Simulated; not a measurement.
# B on Au(100): change of the work function

Wanted: Δφ(θ) for B/Au(100), starting from the top site.

Main program and level: unnamed code; plane-wave DFT, PBE, built-in PAW, in the first sound run; inputs show where later runs differ.

### 1. Starting point

The cell holds 4 atoms: 4 Au. Its edges and angles: a = 2.885 Å, b = 2.885 Å, c = 24.120 Å, α = 90.0°, β = 90.0°, γ = 90.0°. Vacuum lies along c.

### 2. The clean slab

The bare slab comes first, as the zero from which every change is counted. The two lowest layers are held at bulk places and the upper ones relax. The dipole correction removes the false field that a one-sided slab makes across the periodic vacuum, so each face gets a flat vacuum level of its own.

Input file input.yaml:

```yaml
crystal:
  lattice:
    - [2.8849956672, 0.0, 0.0]
    - [0.0, 2.8849956672, 0.0]
    - [0.0, 0.0, 24.12]
  atoms:
    - { symbol: Au, position: [0.5, 0.5, 0.3731343284] }
    - { symbol: Au, position: [0.0, 0.0, 0.4577114428] }
    - { symbol: Au, position: [0.5, 0.5, 0.5422885572] }
    - { symbol: Au, position: [0.0, 0.0, 0.6268656716] }
kpoints:
  mp_grid: { grid: [10, 10, 1] }
hamiltonian:
  xc: pbe
scf:
  occupations: { method: fermi_dirac, width: 0.1 }
  convergence: { dr2_threshold: 1.0e-08 }
efield:
  axis: 3
  dipole_correction: true
  ramp_position: 0.97
  ramp_width: 0.06
relax:
  f_tol: 0.02
  max_steps: 60
  constraints: [{ sites: [0, 1] }]
output:
  write_potential: true
  write_density: true
  volumetric_format: npy
```

Started as:

```console
> dft run input.yaml --threads 4 --pin off --max-ram 12288MiB --backend cpu --events-out ev --progress --plain --runs-dir out
```

Numbers of over 12 decimals in the logs are rounded to 6 here.

What it wrote:

```text
Engine: dft, aarch64-unknown-linux-gnu
Pseudopotentials: kind: paw
Pseudopotential: Au, paw, valence charge 19, recommended cutoff 420 eV (normal), Au.paw
Functional definition: PBE
  parameter kappa = 0.804
  parameter beta = 0.066725
  exchange = pbe_x(kappa = kappa, mu = beta*pi^2/3)
  correlation = pbe_c(beta = beta)
Crystal: 4 atoms, lattice volume = 200.756 Å³
Basis set: ecut = 420 eV, 3901 PW (Γ), exchange–correlation on 40×40×324 points (8 copies of the dense FFT grid, shifted against one another)
Bands: 46, of which v1, the nominal top of the filled ones, is band 38 counted from 1 (37 counted from 0)
Symmetry: 8 space group operations
k-points: 21 of 100
Non-local potential: Au, projectors of the file, l = 0: 3, l = 1: 2, l = 2: 2, l = 3: 1
PAW form: soft (Blöchl's): semilocal exchange-correlation on the pseudo side does not see the compensation charge
PAW one-centre angular grid: Au, 590 points (default); XC on 64 Gauss nodes
Initial density: superposition of atomic densities (neutral atoms: chi_scale 0, normalization atom), corrected by the library's trained network
Initial wavefunctions: pseudopotential atomic-orbital guess
Functional: x = pbe(κ = 0.804, μ = 0.219515), c = pbe(β = 0.066725)
SCF iter   1: F=—  HF=-52596.391833 eV  |F-HF|=—  |Δ(HF+E_count)|=         —  Δρ=3.01e-3  dr2=2.11e-1  ethr=1.77e-3  p=0.000 e·Å  D=2.95e-13 V/Å  ΔV_dip=-0.00 eV  dr2_dipole=3.71e-8  V_vac-E_F(+/−)=4.70/4.70 eV  ⟨swp⟩=8.4  Hψ=4287  notcnv=0  defer=5
efield: sawtooth ramp at fractional position 0.9700 (set: `efield.ramp_position`, or a place that a band, a saddle search or an elastic batch's reference lends), width 0.0600; the density the first Hamiltonian is built on has a dipole p = 0.000 e·Å; the dipole correction subtracts the counter field D = 2.95e-13 V/Å, which shifts the + side's vacuum level by -0.00 eV against the − side's; the planar-averaged density in the ramp window peaks in size at 5.1e-6 e/Å³
preconditioner: auto → LDOS  [metal: Δε(μ)=0.207 eV  Ē_g=8.805 eV  σ=0.100 eV  W_gap=0.47  n_scr=44 (ndim 8)  ℏωp=17.4 eV  f_vac=0.605  D(μ)=1.37/eV (n_scr^D=8)  β→1.0]
SCF iter   2: F=—  HF=-52596.386546 eV  |F-HF|=—  |Δ(HF+E_count)|=   5.29e-3  Δρ=2.09e-3  dr2=3.57e-2  ethr=2.78e-4  p=-0.000 e·Å  D=-1.45e-5 V/Å  ΔV_dip=0.00 eV  dr2_dipole=5.88e-8  V_vac-E_F(+/−)=5.09/5.09 eV  ⟨swp⟩=2.2  Hψ=1577  notcnv=0  defer=32
SCF iter   3: F=—  HF=-52596.382408 eV  |F-HF|=—  |Δ(HF+E_count)|=   4.14e-3  Δρ=5.81e-4  dr2=1.22e-3  ethr=4.69e-5  p=-0.000 e·Å  D=-6.77e-6 V/Å  ΔV_dip=0.00 eV  dr2_dipole=5.94e-9  V_vac-E_F(+/−)=5.01/5.01 eV  ⟨swp⟩=2.0  Hψ=1391  notcnv=0  defer=32
SCF iter   4: F=—  HF=-52596.382339 eV  |F-HF|=—  |Δ(HF+E_count)|=   6.92e-5  Δρ=1.90e-4  dr2=1.25e-4  ethr=1.61e-6  p=-0.000 e·Å  D=-3.69e-6 V/Å  ΔV_dip=0.00 eV  dr2_dipole=1.11e-9  V_vac-E_F(+/−)=5.03/5.03 eV  ⟨swp⟩=3.0  Hψ=1942  notcnv=0  defer=32
SCF iter   5: F=—  HF=-52596.382329 eV  |F-HF|=—  |Δ(HF+E_count)|=   9.88e-6  Δρ=4.07e-5  dr2=4.53e-6  ethr=1.65e-7  p=-0.000 e·Å  D=-1.01e-6 V/Å  ΔV_dip=0.00 eV  dr2_dipole=3.23e-10  V_vac-E_F(+/−)=5.03/5.03 eV  ⟨swp⟩=2.1  Hψ=1444  notcnv=0  defer=32
SCF iter   6: F=—  HF=-52596.382319 eV  |F-HF|=—  |Δ(HF+E_count)|=   1.03e-5  Δρ=1.72e-5  dr2=8.50e-7  ethr=5.96e-9  p=-0.000 e·Å  D=-2.74e-7 V/Å  ΔV_dip=0.00 eV  dr2_dipole=7.27e-11  V_vac-E_F(+/−)=5.04/5.04 eV  ⟨swp⟩=3.2  Hψ=1970  notcnv=0  defer=30
SCF iter   7: F=—  HF=-52596.382319 eV  |F-HF|=—  |Δ(HF+E_count)|=   1.41e-7  Δρ=4.93e-6  dr2=3.68e-8  ethr=1.12e-9  p=-0.000 e·Å  D=-7.11e-9 V/Å  ΔV_dip=0.00 eV  dr2_dipole=9.13e-12  V_vac-E_F(+/−)=5.04/5.04 eV  ⟨swp⟩=2.0  Hψ=1396  notcnv=0  defer=30
SCF iter   8: F=-52596.382319 eV  HF=-52596.382319 eV  |F-HF|=1.82e-8  |Δ(HF+E_count)|=   6.31e-8  Δρ=1.29e-6  dr2=4.11e-9  ethr=1.32e-11  p=0.000 e·Å  D=6.15e-8 V/Å  ΔV_dip=-0.00 eV  dr2_dipole=1.74e-13  V_vac-E_F(+/−)=5.04/5.04 eV  ⟨swp⟩=10.1  Hψ=6765  notcnv=0
SCF 1 converged in 8 iterations: F = -52596.382319 eV  dr2 = 4.11e-9
  greatest PAW one-centre occupation: 1.000 electrons in one spin orbital (limit 2), on the Au atom at site 2 (counted from 0), in its partial waves of l = 0
relax step   1: F+E_penalty+E_count = -52596.38231929 eV  Δ(F+E_penalty+E_count) = +0.000e0 eV  max|allowed force component| = 3.398e-1 eV/Å  Δτ_max = 0.0000 Å  (8 SCF iters, accepted)
Initial density: handed on by an earlier stage of this run
Initial wavefunctions: those handed on with the density
iter 1 solved again at ethr=8.47e-5 eV; its pass at ethr=3.10e-3 eV (dr2=6.44e-2 eV) is discarded
SCF iter   1: F=—  HF=-52596.435965 eV  |F-HF|=—  |Δ(HF+E_count)|=         —  Δρ=5.45e-3  dr2=6.17e-2  ethr=8.47e-5  p=0.000 e·Å  D=2.48e-6 V/Å  ΔV_dip=-0.00 eV  dr2_dipole=3.62e-4  V_vac-E_F(+/−)=5.06/5.06 eV  ⟨swp⟩=1.9  Hψ=4163  notcnv=0  defer=29
efield: sawtooth ramp at fractional position 0.9700 (set: `efield.ramp_position`, or a place that a band, a saddle search or an elastic batch's reference lends), width 0.0600; the density the first Hamiltonian is built on has a dipole p = 0.000 e·Å; the dipole correction subtracts the counter field D = 2.48e-6 V/Å, which shifts the + side's vacuum level by -0.00 eV against the − side's; the planar-averaged density in the ramp window peaks in size at 7.0e-6 e/Å³
preconditioner: auto → LDOS  [metal: Δε(μ)=0.121 eV  Ē_g=8.793 eV  σ=0.100 eV  W_gap=0.29  n_scr=44 (ndim 8)  ℏωp=17.4 eV  f_vac=0.598  D(μ)=1.50/eV (n_scr^D=8)  β→1.0]
SCF iter   2: F=—  HF=-52596.437868 eV  |F-HF|=—  |Δ(HF+E_count)|=   1.90e-3  Δρ=3.97e-3  dr2=8.39e-2  ethr=8.12e-5  p=0.005 e·Å  D=4.64e-3 V/Å  ΔV_dip=-0.11 eV  dr2_dipole=1.00e-2  V_vac-E_F(+/−)=4.93/5.04 eV  ⟨swp⟩=2.1  Hψ=1696  notcnv=0  defer=29
SCF iter   3: F=—  HF=-52596.420283 eV  |F-HF|=—  |Δ(HF+E_count)|=   1.76e-2  Δρ=7.29e-4  dr2=2.04e-3  ethr=8.12e-5  p=-0.001 e·Å  D=-8.39e-4 V/Å  ΔV_dip=0.02 eV  dr2_dipole=3.80e-4  V_vac-E_F(+/−)=5.07/5.05 eV  ⟨swp⟩=2.0  Hψ=1587  notcnv=0  defer=29
SCF iter   4: F=—  HF=-52596.420175 eV  |F-HF|=—  |Δ(HF+E_count)|=   1.08e-4  Δρ=3.54e-4  dr2=5.55e-4  ethr=2.68e-6  p=-0.001 e·Å  D=-9.16e-4 V/Å  ΔV_dip=0.02 eV  dr2_dipole=7.86e-5  V_vac-E_F(+/−)=5.07/5.05 eV  ⟨swp⟩=2.4  Hψ=1633  notcnv=0  defer=29
SCF iter   5: F=—  HF=-52596.420064 eV  |F-HF|=—  |Δ(HF+E_count)|=   1.11e-4  Δρ=5.56e-5  dr2=1.68e-5  ethr=7.30e-7  p=-0.002 e·Å  D=-1.71e-3 V/Å  ΔV_dip=0.04 eV  dr2_dipole=2.58e-6  V_vac-E_F(+/−)=5.09/5.05 eV  ⟨swp⟩=2.0  Hψ=1445  notcnv=0  defer=29
SCF iter   6: F=—  HF=-52596.420032 eV  |F-HF|=—  |Δ(HF+E_count)|=   3.12e-5  Δρ=2.10e-5  dr2=1.29e-6  ethr=2.22e-8  p=-0.002 e·Å  D=-1.76e-3 V/Å  ΔV_dip=0.04 eV  dr2_dipole=3.39e-7  V_vac-E_F(+/−)=5.09/5.05 eV  ⟨swp⟩=3.1  Hψ=1714  notcnv=0  defer=29
SCF iter   7: F=—  HF=-52596.420033 eV  |F-HF|=—  |Δ(HF+E_count)|=   1.18e-6  Δρ=4.88e-6  dr2=3.69e-8  ethr=1.70e-9  p=-0.002 e·Å  D=-1.81e-3 V/Å  ΔV_dip=0.04 eV  dr2_dipole=2.46e-9  V_vac-E_F(+/−)=5.09/5.05 eV  ⟨swp⟩=2.0  Hψ=1400  notcnv=0  defer=32
SCF iter   8: F=-52596.420034 eV  HF=-52596.420034 eV  |F-HF|=9.87e-9  |Δ(HF+E_count)|=   8.70e-8  Δρ=1.41e-6  dr2=3.66e-9  ethr=1.32e-11  p=-0.002 e·Å  D=-1.82e-3 V/Å  ΔV_dip=0.04 eV  dr2_dipole=6.98e-11  V_vac-E_F(+/−)=5.09/5.05 eV  ⟨swp⟩=10.4  Hψ=6848  notcnv=0
SCF 2 converged in 8 iterations: F = -52596.420034 eV  dr2 = 3.66e-9
relax step   2: F+E_penalty+E_count = -52596.42003359 eV  Δ(F+E_penalty+E_count) = -3.771e-2 eV  max|allowed force component| = 3.102e-2 eV/Å  Δτ_max = 0.1954 Å  (8 SCF iters, accepted)
SCF iter   1: F=—  HF=-52596.420140 eV  |F-HF|=—  |Δ(HF+E_count)|=         —  Δρ=1.43e-4  dr2=6.86e-5  ethr=5.75e-7  p=-0.002 e·Å  D=-1.82e-3 V/Å  ΔV_dip=0.04 eV  dr2_dipole=9.22e-6  V_vac-E_F(+/−)=5.09/5.05 eV  ⟨swp⟩=3.0  Hψ=2210  notcnv=0  defer=30
efield: sawtooth ramp at fractional position 0.9700 (set: `efield.ramp_position`, or a place that a band, a saddle search or an elastic batch's reference lends), width 0.0600; the density the first Hamiltonian is built on has a dipole p = -0.002 e·Å; the dipole correction subtracts the counter field D = -1.82e-3 V/Å, which shifts the + side's vacuum level by +0.04 eV against the − side's; the planar-averaged density in the ramp window peaks in size at 6.2e-6 e/Å³
preconditioner: auto → LDOS  [metal: Δε(μ)=0.120 eV  Ē_g=8.793 eV  σ=0.100 eV  W_gap=0.29  n_scr=44 (ndim 8)  ℏωp=17.4 eV  f_vac=0.598  D(μ)=1.50/eV (n_scr^D=8)  β→1.0]
SCF iter   2: F=—  HF=-52596.420123 eV  |F-HF|=—  |Δ(HF+E_count)|=   1.72e-5  Δρ=9.97e-5  dr2=4.65e-5  ethr=9.03e-8  p=-0.002 e·Å  D=-1.98e-3 V/Å  ΔV_dip=0.05 eV  dr2_dipole=4.55e-6  V_vac-E_F(+/−)=5.09/5.05 eV  ⟨swp⟩=2.1  Hψ=1776  notcnv=0  defer=30
SCF iter   3: F=—  HF=-52596.420117 eV  |F-HF|=—  |Δ(HF+E_count)|=   6.23e-6  Δρ=2.15e-5  dr2=9.19e-7  ethr=6.12e-8  p=-0.002 e·Å  D=-1.88e-3 V/Å  ΔV_dip=0.05 eV  dr2_dipole=2.64e-9  V_vac-E_F(+/−)=5.09/5.05 eV  ⟨swp⟩=2.0  Hψ=1396  notcnv=0  defer=30
SCF iter   4: F=—  HF=-52596.420109 eV  |F-HF|=—  |Δ(HF+E_count)|=   7.56e-6  Δρ=5.58e-6  dr2=6.64e-8  ethr=1.21e-9  p=-0.002 e·Å  D=-1.89e-3 V/Å  ΔV_dip=0.05 eV  dr2_dipole=4.02e-10  V_vac-E_F(+/−)=5.09/5.05 eV  ⟨swp⟩=3.0  Hψ=1851  notcnv=0  defer=30
SCF iter   5: F=-52596.420109 eV  HF=-52596.420109 eV  |F-HF|=7.28e-12  |Δ(HF+E_count)|=   1.31e-8  Δρ=1.37e-6  dr2=6.29e-9  ethr=1.32e-11  p=-0.002 e·Å  D=-1.88e-3 V/Å  ΔV_dip=0.05 eV  dr2_dipole=5.85e-10  V_vac-E_F(+/−)=5.09/5.05 eV  ⟨swp⟩=10.0  Hψ=6687  notcnv=0
SCF 3 converged in 5 iterations: F = -52596.420109 eV  dr2 = 6.29e-9
relax step   3: F+E_penalty+E_count = -52596.42010929 eV  Δ(F+E_penalty+E_count) = -7.570e-5 eV  max|allowed force component| = 4.180e-3 eV/Å  Δτ_max = 0.0054 Å  (5 SCF iters, accepted)
NSCF: frozen V_eff on 21 k-points
the band table was solved once a step of the walk had ended and its energy, with any forces and stress, was formed, with the checks that follow a solve (5338 applications of the Hamiltonian). They found nothing against the state; the energy, forces and stress were not computed again (output.eigenvalues in the input reference)
WARN: The output density's exchange-correlation potential varies sharply where the density is thin. Do not read a vacuum level from v_tot or v_xc, or from such a field of the output density. On a cell that repeats whose density bears no net charge and no dipole along the vacuum's axis use v_es (v_loc + v_h of the components); under efield.dipole_correction with no amplitude use v_es + v_field, which holds any externa [...]
SCF converged after 5 iterations
Free energy (F): -52596.420109 eV
Harris-Foulkes:  -52596.420109 eV  (|F-HF|=7.28e-12)
Internal energy: -52596.372692 eV  (E = F + TS)
E sigma→0 (E₀):  -52596.396400 eV
Entropy (-TS):   -0.047418 eV (-11.854 meV/atom)
Fermi energy:    3.627991 eV
Dipole field:    D = -0.001852 V/Å  (p = -0.002054 e·Å, saw-weighted, corrected)
Work function:   Φ+ = 5.0905 eV   Φ− = 5.0459 eV
Levels:          The Fermi level and band energies are counted from a zero that moves with the ramp; work functions are not
--- Per-component energies (eV) ---
  E_band       = -2092.574933
  E_kinetic    = 2416.931505
  E_local      = -116227.909953  (includes V_loc(G=0)·N_el)
  E_nonlocal   = 297.917602
  E_hartree    = 56982.722230
  E_xc         = -909.295827
  E_vxc        = -1097.002378  (∫ρ·V_xc dr)
  E_paw        = -38827.751313  (= ΣΔE_a)
  E_vpaw       = -1447.957865  (= ΣTr[D̂ρ^β])
  E_aug_tail   = 0.005771  (compensation charges beyond the density's cutoff)
  E_efield     = 0.000002  (sawtooth field / dipole correction)
  E_vefield    = 0.010616  (∫n·V_field dr)
  E_ewald      = 43671.007291
  E_smearing   = -0.047418  (= −TS)
  E_closure    = -0.000000  (closes the sum)
  Σ components = -52596.420109   (vs F -52596.420109, Δ=0.00e0)
--- Forces (eV/Å), atoms counted from 1 ---
  atom   1  Au    -0.00000000     0.00000000    -0.33440998
  atom   2  Au     0.00000000     0.00000000     0.33592109
  atom   3  Au    -0.00000000    -0.00000000    -0.00418005
  atom   4  Au     0.00000000     0.00000000     0.00270843
  max |Σ_I F_I| component: 3.95e-5 eV/Å
--- Band table (eV; the first three rows and the last of 21) ---
  k-point 0: bands = [... 34 lower, 1.2703, 1.6682, 1.7591, 1.8259, 1.8259, 3.0709, 4.8215, 8.4417, ... 4 higher]
  k-point 1: bands = [... 34 lower, 1.4471, 1.5201, 1.6488, 1.6665, 1.8696, 3.4763, 5.3920, 8.5893, ... 4 higher]
  k-point 2: bands = [... 34 lower, 1.2997, 1.3405, 1.6430, 1.8266, 2.0000, 4.3013, 6.6246, 8.9317, ... 4 higher]
  k-point 20: bands = [... 34 lower, 2.4603, 2.5465, 5.9560, 5.9560, 8.1511, 8.1511, 8.8238, 8.8336, ... 4 higher]
--- Relaxed structure (3 steps of the walk, 3 accepted, 0 SCFs on fresh bases) ---
  F+E_penalty+E_count = -52596.42010929 eV   max|allowed force component| = 4.180e-3 eV/Å
  atoms:
    - { symbol: Au, position: [0.5, 0.5, 0.373134] }
    - { symbol: Au, position: [0.0, 0.0, 0.457711] }
    - { symbol: Au, position: [0.5, 0.5, 0.546806] }
    - { symbol: Au, position: [1.2975456701632398e-17, 0, 0.634854] }
```

The job ended after 13 s (4 threads of Arm Neoverse V1, shared host; peak memory 0.54 GiB; 50 s of CPU time).

Step by step:

```tsv
step	energy less that of the first step (eV)	largest force component (eV/Å)
1	0.0000	0.3398
2	-0.0377	0.0310
3	-0.0378	0.0042
```

The run keeps the 8 symmetry operations that it works with, so distortions that break them were not tested.

The atoms that moved most (Å):

```tsv
atom	dx	dy	dz	length
Au4	0.000	0.000	0.193	0.193
Au3	0.000	0.000	0.109	0.109
```

The relaxed structure:

```xyz
4
Lattice="2.8850 0.0000 0.0000 0.0000 2.8850 0.0000 0.0000 0.0000 24.1200" Properties=species:S:1:pos:R:3
Au    1.4425    1.4425    9.0000
Au    0.0000    0.0000   11.0400
Au    1.4425    1.4425   13.1890
Au    0.0000    0.0000   15.3127
```

Numbers from this step:

```
energy at zero smearing        : -52596.3964 eV
work function, upper face      : 5.091 eV
work function, lower face      : 5.046 eV
dipole along the normal        : -0.002054 e·Å
step between the vacuum levels : 0.04467 eV
```

Running mean over 2.04 Å of the planar mean; the ramp of the sawtooth is left out. Table of electron's electrostatic potential energy less the Fermi level by z:

z (Å), electron's electrostatic potential energy less the Fermi level (eV) and a bar from the least value:
```
      3.0       5.05 ##############################
      3.5       5.05 ##############################
      4.0       5.05 ##############################
      4.5       5.04 ##############################
      5.0       5.04 ##############################
      5.5       5.04 ##############################
      6.0       5.00 ##############################
      6.5       4.88 ##############################
      7.0       4.39 ############################
      7.5       2.23 ########################
      8.0      -2.01 ##############
      8.5      -6.14 #####
      9.0      -8.01 #
      9.5      -8.43 
     10.0      -8.56 
     10.5      -8.64 
     11.0      -8.60 
     11.5      -8.15 #
     12.0      -7.75 ##
     12.5      -7.88 ##
     13.0      -8.38 #
     13.5      -8.29 #
     14.0      -7.86 ##
     14.5      -7.76 ##
     15.0      -7.95 ##
     15.5      -7.48 ###
     16.0      -4.69 #########
     16.5      -0.24 ##################
     17.0       3.41 ##########################
     17.5       4.70 #############################
     18.0       5.00 ##############################
     18.5       5.07 ##############################
     19.0       5.08 ##############################
     19.5       5.09 ##############################
     20.0       5.09 ##############################
     20.5       5.09 ##############################
     21.0       5.09 ##############################
```

The relaxation took 3 steps and lowered the energy by 0.038 eV; the largest force on the free atoms ends at 0.0042 eV/Å.

The work function of the upper face is 5.09 eV.

(Continued in part 2 of 5.)

[Logs are printed without paths, hosts, clocks, repeated set-up lines and the standing remarks that a program may print on its own settings, such as how far it seeks lower states.]

[Hosts, paths, dates, database ids (printed as entryN), source tags and the programs' standing remarks are cut or masked in the printed files.]

[Maps of the electrostatic potential energy from the program leave out the sawtooth potential of an applied field or a dipole correction, so their vacuum need not be flat; planar profiles and work functions include it.]
